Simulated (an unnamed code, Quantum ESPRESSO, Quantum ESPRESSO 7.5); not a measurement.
# F-AlN-H chair, 1 layer: response to a perpendicular field

Wanted: polarisability and gap of F-AlN-H chair, 1 layer against a perpendicular field.

Method: plane-wave DFT, PBEsol, GBRV ultrasoft pseudopotentials (geometry and cross-check by the unnamed code with PAW datasets; geometry under PBE), in Quantum ESPRESSO 7.5.

### Step 1. Starting point

The cell holds 4 atoms: 1 H, 1 N, 1 Al and 1 F. Its edges and angles: a = 3.168 Å, b = 3.168 Å, c = 20.440 Å, α = 90.0°, β = 90.0°, γ = 120.0°. Vacuum lies along c.

This sheet is a model structure: its symmetry is held, and its stability is not tested here.

### Step 2. Geometry from the unnamed code

A relaxation in the unnamed code fixes the structure of this slab for the runs on it.

File input.yaml:

```yaml
crystal:
  lattice:
    - [3.168, 0.0, 0.0]
    - [-1.584, 2.7435684792, 0.0]
    - [0.0, 0.0, 20.44]
  atoms:
    - { symbol: H, position: [0.6666666667, 0.3333333333, 0.415851272] }
    - { symbol: "N", position: [0.6666666667, 0.3333333333, 0.4657534247] }
    - { symbol: Al, position: [0.3333333333, 0.6666666667, 0.4970645793] }
    - { symbol: F, position: [0.3333333333, 0.6666666667, 0.584148728] }
kpoints:
  mp_grid: { grid: [12, 12, 1] }
hamiltonian:
  xc: pbe
scf:
  occupations: { method: fermi_dirac, width: 0.05 }
  convergence: { dr2_threshold: 1.0e-08 }
efield:
  axis: 3
  dipole_correction: true
  ramp_position: 0.97
  ramp_width: 0.04
relax:
  f_tol: 0.01
  cell: { fix: [c, alpha, beta] }
output:
  write_potential: true
  write_density: true
  volumetric_format: npy
```

Launch:

```console
> dft run input.yaml --threads 2 --pin off --max-ram 4096MiB --backend cpu --events-out ev --progress --plain --runs-dir out
```

Numbers of over 12 decimals in the logs are rounded to 6 here.

Output:

```text
Warning: relax.cell: scf.convergence.dr2_threshold = 1e-8 eV is looser than the 4e-10 eV advised for a relaxation that steers and ends on the stress (1e-10 eV for each atom of the cell: 4). What an SCF threshold leaves in a stress goes as its square root, and in the free energy as the threshold itself, and one threshold admits the most on a small cell: [figures from the program's tests cut] Set scf.convergence.dr2_threshold to 4e-10 eV or tighter. The threshold is an SCF's pass mark: one that does not reach it within its budget of iterations ends unconverged, or closes short of it on a stop that the run arms, and scf.convergence.dr2_threshold's page says what that costs each kind of run
Engine: dft, aarch64-unknown-linux-gnu
Pseudopotentials: kind: paw
Pseudopotential: H, paw, valence charge 1, recommended cutoff 420 eV (normal), H.paw
Pseudopotential: N, paw, valence charge 5, recommended cutoff 420 eV (normal), N.paw
Pseudopotential: Al, paw, valence charge 3, recommended cutoff 420 eV (normal), Al.paw
Pseudopotential: F, paw, valence charge 7, recommended cutoff 420 eV (normal), F.paw
Functional definition: PBE
  parameter kappa = 0.804
  parameter beta = 0.066725
  exchange = pbe_x(kappa = kappa, mu = beta*pi^2/3)
  correlation = pbe_c(beta = beta)
Crystal: 4 atoms, lattice volume = 177.657 Å³
Basis set: ecut = 420 eV, 3453 PW (Γ), exchange–correlation on 48×48×288 points (8 copies of the dense FFT grid, shifted against one another)
Bands: 12, of which v1, the nominal top of the filled ones, is band 8 counted from 1 (7 counted from 0)
Symmetry: 6 space group operations
Space group: P3m1 (ITA 156), of the structure as read, at distance tolerance 5.6e-5 Å
k-points: 19 of 144 (time reversal used)
Non-local potential: H, projectors of the file, l = 0: 2, l = 1: 1
Non-local potential: N, projectors of the file, l = 0: 2, l = 1: 2, l = 2: 1
Non-local potential: Al, projectors of the file, l = 0: 2, l = 1: 2, l = 2: 1
Non-local potential: F, projectors of the file, l = 0: 2, l = 1: 2, l = 2: 1
PAW form: soft (Blöchl's): semilocal exchange-correlation on the pseudo side does not see the compensation charge
PAW one-centre angular grid: H, 110 points (default); XC on 64 Gauss nodes
PAW one-centre angular grid: N, 110 points (default); XC on 64 Gauss nodes
PAW one-centre angular grid: Al, 110 points (default); XC on 64 Gauss nodes
PAW one-centre angular grid: F, 110 points (default); XC on 64 Gauss nodes
Initial density: superposition of atomic densities (neutral atoms: chi_scale 0, normalization atom), corrected by the library's trained network
Initial wavefunctions: pseudopotential atomic-orbital guess
Functional: x = pbe(κ = 0.804, μ = 0.219515), c = pbe(β = 0.066725)
SCF iter   1: F=—  HF=-1748.918076 eV  |F-HF|=—  |Δ(HF+E_count)|=         —  Δρ=1.91e-3  dr2=1.48e-2  ethr=1.77e-3  p=-0.368 e·Å  D=-3.75e-1 V/Å  ΔV_dip=7.65 eV  dr2_dipole=3.97e-3  V_vac-E_F(+/−)=10.02/2.37 eV  ⟨swp⟩=9.0  Hψ=1918  notcnv=0
efield: sawtooth ramp at fractional position 0.9700 (set: `efield.ramp_position`, or a place that a band, a saddle search or an elastic batch's reference lends), width 0.0400; the density the first Hamiltonian is built on has a dipole p = -0.368 e·Å; the dipole correction subtracts the counter field D = -3.75e-1 V/Å, which shifts the + side's vacuum level by +7.65 eV against the − side's; the planar-averaged density in the ramp window peaks in size at 1.0e-5 e/Å³
preconditioner: auto → none  [insulator: Δε(μ)=2.082 eV  Ē_g=12.520 eV  σ=0.050 eV  W_gap=1.00  n_scr=10 (ndim 8)  ℏωp=11.1 eV  f_vac=0.710  D(μ)=0.00/eV (n_scr^D=0)  ε∞_Penn≈1.8]
SCF iter   2: F=—  HF=-1748.920710 eV  |F-HF|=—  |Δ(HF+E_count)|=   2.63e-3  Δρ=2.71e-3  dr2=1.52e-2  ethr=9.26e-5  p=-0.412 e·Å  D=-4.19e-1 V/Å  ΔV_dip=8.57 eV  dr2_dipole=1.04e-3  V_vac-E_F(+/−)=10.37/1.80 eV  ⟨swp⟩=3.2  Hψ=605  notcnv=0
SCF iter   3: F=—  HF=-1748.918110 eV  |F-HF|=—  |Δ(HF+E_count)|=   2.60e-3  Δρ=7.67e-4  dr2=1.22e-3  ethr=9.26e-5  p=-0.398 e·Å  D=-4.05e-1 V/Å  ΔV_dip=8.28 eV  dr2_dipole=1.65e-4  V_vac-E_F(+/−)=10.25/1.97 eV  ⟨swp⟩=2.6  Hψ=417  notcnv=0
SCF iter   4: F=—  HF=-1748.918707 eV  |F-HF|=—  |Δ(HF+E_count)|=   5.97e-4  Δρ=2.71e-4  dr2=1.42e-4  ethr=7.62e-6  p=-0.405 e·Å  D=-4.13e-1 V/Å  ΔV_dip=8.43 eV  dr2_dipole=9.86e-6  V_vac-E_F(+/−)=10.29/1.86 eV  ⟨swp⟩=2.5  Hψ=537  notcnv=0
SCF iter   5: F=—  HF=-1748.918832 eV  |F-HF|=—  |Δ(HF+E_count)|=   1.25e-4  Δρ=7.14e-5  dr2=7.03e-6  ethr=8.89e-7  p=-0.408 e·Å  D=-4.15e-1 V/Å  ΔV_dip=8.49 eV  dr2_dipole=4.55e-8  V_vac-E_F(+/−)=10.32/1.83 eV  ⟨swp⟩=2.4  Hψ=446  notcnv=0
SCF iter   6: F=—  HF=-1748.919083 eV  |F-HF|=—  |Δ(HF+E_count)|=   2.51e-4  Δρ=3.01e-5  dr2=1.34e-6  ethr=4.39e-8  p=-0.408 e·Å  D=-4.15e-1 V/Å  ΔV_dip=8.49 eV  dr2_dipole=2.07e-8  V_vac-E_F(+/−)=10.32/1.83 eV  ⟨swp⟩=2.3  Hψ=458  notcnv=0
SCF iter   7: F=—  HF=-1748.919085 eV  |F-HF|=—  |Δ(HF+E_count)|=   1.33e-6  Δρ=8.35e-6  dr2=6.47e-8  ethr=8.39e-9  p=-0.408 e·Å  D=-4.15e-1 V/Å  ΔV_dip=8.49 eV  dr2_dipole=1.26e-11  V_vac-E_F(+/−)=10.32/1.83 eV  ⟨swp⟩=2.4  Hψ=351  notcnv=0
SCF iter   8: F=-1748.919085 eV  HF=-1748.919085 eV  |F-HF|=9.70e-9  |Δ(HF+E_count)|=   2.54e-7  Δρ=2.50e-6  dr2=4.36e-9  ethr=6.25e-11  p=-0.408 e·Å  D=-4.15e-1 V/Å  ΔV_dip=8.49 eV  dr2_dipole=1.36e-11  V_vac-E_F(+/−)=10.33/1.83 eV  ⟨swp⟩=10.2  Hψ=1566  notcnv=0
SCF 1 converged in 8 iterations: F = -1748.919085 eV  dr2 = 4.36e-9
  greatest PAW one-centre occupation: 0.932 electrons in one spin orbital (limit 2), on the F atom at site 3 (counted from 0), in its partial waves of l = 0
relax step   1: F+E_penalty+E_count = -1748.91908487 eV  Δ(F+E_penalty+E_count) = +0.000e0 eV  max|allowed force component| = 3.590e0 eV/Å  Δτ_max = 0.0000 Å  P = -1.508 GPa  Ω = 177.657 Å³  fix = [c, alpha, beta]  reactions: c -4.798 GPa  (8 SCF iters, accepted)
Crystal: 4 atoms, lattice volume = 177.213 Å³
Basis set: ecut = 420 eV, 3417 PW (Γ), exchange–correlation on 48×48×288 points (8 copies of the dense FFT grid, shifted against one another)
Initial density: handed on by an earlier stage of this run
Initial wavefunctions: those handed on with the density
iter 1 solved again at ethr=1.43e-4 eV; its pass at ethr=3.10e-3 eV (dr2=2.29e-2 eV) is discarded
SCF iter   1: F=—  HF=-1749.125392 eV  |F-HF|=—  |Δ(HF+E_count)|=         —  Δρ=3.97e-3  dr2=2.35e-2  ethr=1.43e-4  p=-0.407 e·Å  D=-4.15e-1 V/Å  ΔV_dip=8.49 eV  dr2_dipole=2.29e-3  V_vac-E_F(+/−)=10.51/2.02 eV  ⟨swp⟩=1.4  Hψ=1876  notcnv=0
[...]
SCF iter   7: F=—  HF=-1749.172652 eV  |F-HF|=—  |Δ(HF+E_count)|=   4.94e-6  Δρ=1.02e-5  dr2=1.54e-7  ethr=7.59e-9  p=-0.338 e·Å  D=-3.44e-1 V/Å  ΔV_dip=7.02 eV  dr2_dipole=1.11e-8  V_vac-E_F(+/−)=9.64/2.62 eV  ⟨swp⟩=2.1  Hψ=362  notcnv=0
SCF iter   8: F=-1749.172652 eV  HF=-1749.172652 eV  |F-HF|=2.59e-9  |Δ(HF+E_count)|=   9.08e-9  Δρ=2.84e-6  dr2=6.96e-9  ethr=6.25e-11  p=-0.338 e·Å  D=-3.43e-1 V/Å  ΔV_dip=7.02 eV  dr2_dipole=3.52e-10  V_vac-E_F(+/−)=9.64/2.62 eV  ⟨swp⟩=8.1  Hψ=1659  notcnv=0
SCF 3 converged in 8 iterations: F = -1749.172652 eV  dr2 = 6.96e-9
  greatest PAW one-centre occupation: 0.933 electrons in one spin orbital (limit 2), on the F atom at site 3 (counted from 0), in its partial waves of l = 0
relax step   3: F+E_penalty+E_count = -1749.17265246 eV  Δ(F+E_penalty+E_count) = -5.707e-2 eV  max|allowed force component| = 1.330e0 eV/Å  Δτ_max = 0.0853 Å  P = +0.607 GPa  Ω = 177.826 Å³  energy of the carried Pulay correction = -1.534e-4 eV  fix = [c, alpha, beta]  reactions: c +1.954 GPa  (8 SCF iters, accepted)
[...]
relax step   4: F+E_penalty+E_count = -1749.19680709 eV  Δ(F+E_penalty+E_count) = -2.415e-2 eV  max|allowed force component| = 4.671e-2 eV/Å  Δτ_max = 0.0292 Å  P = -0.008 GPa  Ω = 177.536 Å³  energy of the carried Pulay correction = +1.098e-4 eV  fix = [c, alpha, beta]  reactions: c +0.004 GPa  (8 SCF iters, accepted)
[...]
relax step   5: F+E_penalty+E_count = -1749.19687091 eV  Δ(F+E_penalty+E_count) = -6.382e-5 eV  max|allowed force component| = 5.939e-3 eV/Å  Δτ_max = 0.0011 Å  P = -0.004 GPa  Ω = 177.496 Å³  energy of the carried Pulay correction = +1.459e-4 eV  fix = [c, alpha, beta]  reactions: c +0.020 GPa  (5 SCF iters, accepted)
Initial wavefunctions: pseudopotential atomic-orbital guess (no wavefunctions were taken with the density)
iter 1 solved again at ethr=3.79e-7 eV; its pass at ethr=3.10e-3 eV (dr2=6.07e-5 eV) is discarded
SCF iter   1: F=—  HF=-1749.196329 eV  |F-HF|=—  |Δ(HF+E_count)|=         —  Δρ=8.05e-6  dr2=4.01e-8  ethr=3.79e-7  p=-0.350 e·Å  D=-3.57e-1 V/Å  ΔV_dip=7.30 eV  dr2_dipole=2.32e-10  V_vac-E_F(+/−)=9.80/2.50 eV  ⟨swp⟩=4.2  Hψ=2598  notcnv=0
efield: sawtooth ramp at fractional position 0.9700 (set: `efield.ramp_position`, or a place that a band, a saddle search or an elastic batch's reference lends), width 0.0400; the density the first Hamiltonian is built on has a dipole p = -0.350 e·Å; the dipole correction subtracts the counter field D = -3.57e-1 V/Å, which shifts the + side's vacuum level by +7.30 eV against the − side's; the planar-averaged density in the ramp window peaks in size at 2.1e-6 e/Å³
eigensolver tolerance schedule: the retry pair's looser diagonalisation over-reported the residual by 1512.33 of it (diagonalisation noise at 0.23 of the residual, at the tolerance the schedule requests for it); recorded, not acted on — ethr = c·dr2/N_el stays at c = 1.0e-1
preconditioner: auto → none  [insulator: Δε(μ)=3.074 eV  Ē_g=12.901 eV  σ=0.050 eV  W_gap=1.00  n_scr=10 (ndim 8)  ℏωp=11.1 eV  f_vac=0.722  D(μ)=0.00/eV (n_scr^D=0)  ε∞_Penn≈1.7]
SCF iter   2: F=—  HF=-1749.196717 eV  |F-HF|=—  |Δ(HF+E_count)|=   3.88e-4  Δρ=6.69e-6  dr2=6.70e-8  ethr=2.51e-10  p=-0.350 e·Å  D=-3.57e-1 V/Å  ΔV_dip=7.30 eV  dr2_dipole=3.00e-9  V_vac-E_F(+/−)=9.80/2.50 eV  ⟨swp⟩=3.3  Hψ=545  notcnv=0
SCF iter   3: F=-1749.196717 eV  HF=-1749.196717 eV  |F-HF|=6.36e-10  |Δ(HF+E_count)|=   1.40e-8  Δρ=2.86e-6  dr2=5.17e-9  ethr=6.25e-11  p=-0.350 e·Å  D=-3.57e-1 V/Å  ΔV_dip=7.30 eV  dr2_dipole=2.81e-11  V_vac-E_F(+/−)=9.80/2.50 eV  ⟨swp⟩=10.5  Hψ=1913  notcnv=0
SCF 6 converged in 3 iterations: F = -1749.196717 eV  dr2 = 5.17e-9
relax step   6: F+E_penalty+E_count = -1749.19671693 eV  Δ(F+E_penalty+E_count) = +1.540e-4 eV  max|allowed force component| = 5.824e-3 eV/Å  Δτ_max = 0.0000 Å  P = -0.011 GPa  Ω = 177.496 Å³  fix = [c, alpha, beta]  reactions: c -0.004 GPa  stress off target by 1.51e-2 GPa on what of the cell is left free  SCF on the basis re-selected at this cell (its energy is not comparable with the rows above)  (3 SCF iters)
basis re-selected at this cell: Δ(F+E_penalty+E_count) = +1.540e-4 eV, ΔP = -0.007 GPa vs the last step (what re-selecting the basis moved, of the pressure what is left beyond the Pulay correction that the steps carried, after the strain that the cell walked since its last selection, with what the two solves' SCF thresholds leave and, on support functions, any second-order correction that the steps lacked; it is no m [...]
WARN: The output density's exchange-correlation potential varies sharply where the density is thin. Do not read a vacuum level from v_tot or v_xc, or from such a field of the output density. On a cell that repeats whose density bears no net charge and no dipole along the vacuum's axis use v_es (v_loc + v_h of the components); under efield.dipole_correction with no amplitude use v_es + v_field, which holds any externa [...]
SCF converged after 3 iterations
Free energy (F): -1749.196717 eV
Harris-Foulkes:  -1749.196717 eV  (|F-HF|=6.36e-10)
Internal energy: -1749.196717 eV  (E = F + TS)
E sigma→0 (E₀):  -1749.196717 eV
Fermi energy:    -3.798322 eV
Dipole field:    D = -0.356942 V/Å  (p = -0.350127 e·Å, saw-weighted, corrected)
Work function:   Φ+ = 9.7985 eV   Φ− = 2.5026 eV
Levels:          The Fermi level and band energies are counted from a zero that moves with the ramp; work functions are not
--- Per-component energies (eV) ---
  E_band       = -178.613505
  E_kinetic    = 377.948208
  E_local      = -6678.633193  (includes V_loc(G=0)·N_el)
  E_nonlocal   = 130.250682
  E_hartree    = 3149.139852
  E_xc         = -189.295702
  E_vxc        = -219.957693  (∫ρ·V_xc dr)
  E_paw        = -796.224651  (= ΣΔE_a)
  E_vpaw       = -90.029517  (= ΣTr[D̂ρ^β])
  E_aug_tail   = 0.000865  (compensation charges beyond the density's cutoff)
  E_efield     = 0.062488  (sawtooth field / dipole correction)
  E_vefield    = 3.527420  (∫n·V_field dr)
  E_ewald      = 2257.554735
  E_smearing   = -0.000000  (= −TS)
  E_closure    = 0.000000  (closes the sum)
  Σ components = -1749.196717   (vs F -1749.196717, Δ=0.00e0)
--- Forces (eV/Å), atoms counted from 1 ---
  atom   1  H     -0.00000000    -0.00000000     0.00023452
  atom   2  N      0.00000000     0.00000000     0.00523839
  atom   3  Al     0.00000000    -0.00000000    -0.00583400
  atom   4  F      0.00000000     0.00000000     0.00032100
  max |Σ_I F_I| component: 4.01e-5 eV/Å
--- Stress (GPa, compression-positive) ---
       -0.015091       0.000000       0.000000
        0.000000      -0.015091       0.000000
       -0.000000       0.000000      -0.003681
  P = ⅓ Tr σ = -0.0113 GPa (-0.113 kbar)
--- Band table (eV; the first three rows and the last of 19) ---
  k-point 0: bands = [... 4 lower, -5.8659, -5.8659, -5.4039, -5.4039, -2.3301, -0.7881, 0.3342, 1.6050]
  k-point 1: bands = [... 4 lower, -6.1681, -5.9368, -5.5208, -5.4100, -2.1522, -0.6225, 0.5631, 1.7924]
  k-point 2: bands = [... 4 lower, -6.7301, -6.1139, -5.7577, -5.4349, -1.7086, -0.1743, 1.1228, 2.2364]
  k-point 18: bands = [... 4 lower, -8.6994, -6.8275, -6.1926, -6.1208, 2.8858, 2.9338, 2.9341, 3.9588]
--- Relaxed structure (5 steps of the walk, 5 accepted, 1 SCFs on fresh bases) ---
  F+E_penalty+E_count = -1749.19671693 eV   max|allowed force component| = 5.824e-3 eV/Å   (the final SCF, on the basis selected at the relaxed cell)
  cell:  # Å, volume = 177.4965 Å³
    - [3.166570, 0, 0]
    - [-1.583285, 2.742330, 0]
    - [0, 0, 20.44]
  atoms:
    - { symbol: H, position: [0.666667, 0.333333, 0.416907] }
    - { symbol: N, position: [0.666667, 0.333333, 0.467180] }
    - { symbol: Al, position: [0.333333, 0.666667, 0.499393] }
    - { symbol: F, position: [0.333333, 0.666667, 0.579337] }
```

Run time: 13 s. Hardware: 2 threads of Arm Neoverse V1, shared host; peak memory 0.39 GiB.

Relaxation path:

| step | energy less that of the first step (eV) | largest force component (eV/Å) | pressure (GPa) | volume (Å³) |
| --- | --- | --- | --- | --- |
| 1 | 0.0000 | 3.5904 | -1.51 | 177.66 |
| 2 | -0.1965 | 2.0416 | -0.97 | 177.21 |
| 3 | -0.2536 | 1.3298 | 0.61 | 177.83 |
| 4 | -0.2777 | 0.0467 | -0.01 | 177.54 |
| 5 | -0.2778 | 0.0059 | 0.00 | 177.50 |
| 6* | -0.2776 | 0.0058 | -0.01 | 177.50 |

Relaxation steps marked * repeat the geometry before them on a plane-wave basis chosen anew for their cell, so energy and pressure can jump there.

| cell as run | before | after | change |
| --- | --- | --- | --- |
| a (Å) | 3.168 | 3.167 | -0.0 % |
| b (Å) | 3.168 | 3.167 | -0.0 % |

The atoms that moved most (Å, along periodic axes as changes of fractional coordinates times the final cell, across vacuum about the mean position):

| atom | dx | dy | dz | length |
| --- | --- | --- | --- | --- |
| F4 | 0.000 | 0.000 | -0.098 | 0.098 |
| Al3 | 0.000 | 0.000 | 0.048 | 0.048 |
| N2 | 0.000 | 0.000 | 0.029 | 0.029 |
| H1 | 0.000 | 0.000 | 0.022 | 0.022 |

The relaxed structure:

```xyz
4
Lattice="3.1666 0.0000 0.0000 -1.5833 2.7423 0.0000 0.0000 0.0000 20.4400" Properties=species:S:1:pos:R:3
H     1.5833    0.9141    8.5216
N     1.5833    0.9141    9.5492
Al    0.0000    1.8282   10.2076
F     0.0000    1.8282   11.8417
```

Read from the output:

| Property | Result |
| --- | --- |
| free energy | -1749.1967 eV |
| Fermi energy | -3.798 eV |
| gap by band count | 3.074 eV |
| symmetry operations | 6 |
| dipole along the normal | -0.3501 e·Å |
| vacuum level at the upper face over a Fermi level inside the gap | 9.798 eV |
| vacuum level at the lower face over a Fermi level inside the gap | 2.503 eV |

(Continued in part 2 of 6.)

[Logs are printed without paths, hosts, clocks, repeated set-up lines and the standing remarks that a program may print on its own settings, such as how far it seeks lower states.]

[Hosts, paths, dates, database ids (printed as entryN), source tags and the programs' standing remarks are cut or masked in the printed files.]

[Maps of the electrostatic potential energy from the unnamed code leave out the sawtooth potential of an applied field or a dipole correction, so their vacuum need not be flat; planar profiles and work functions include it.]
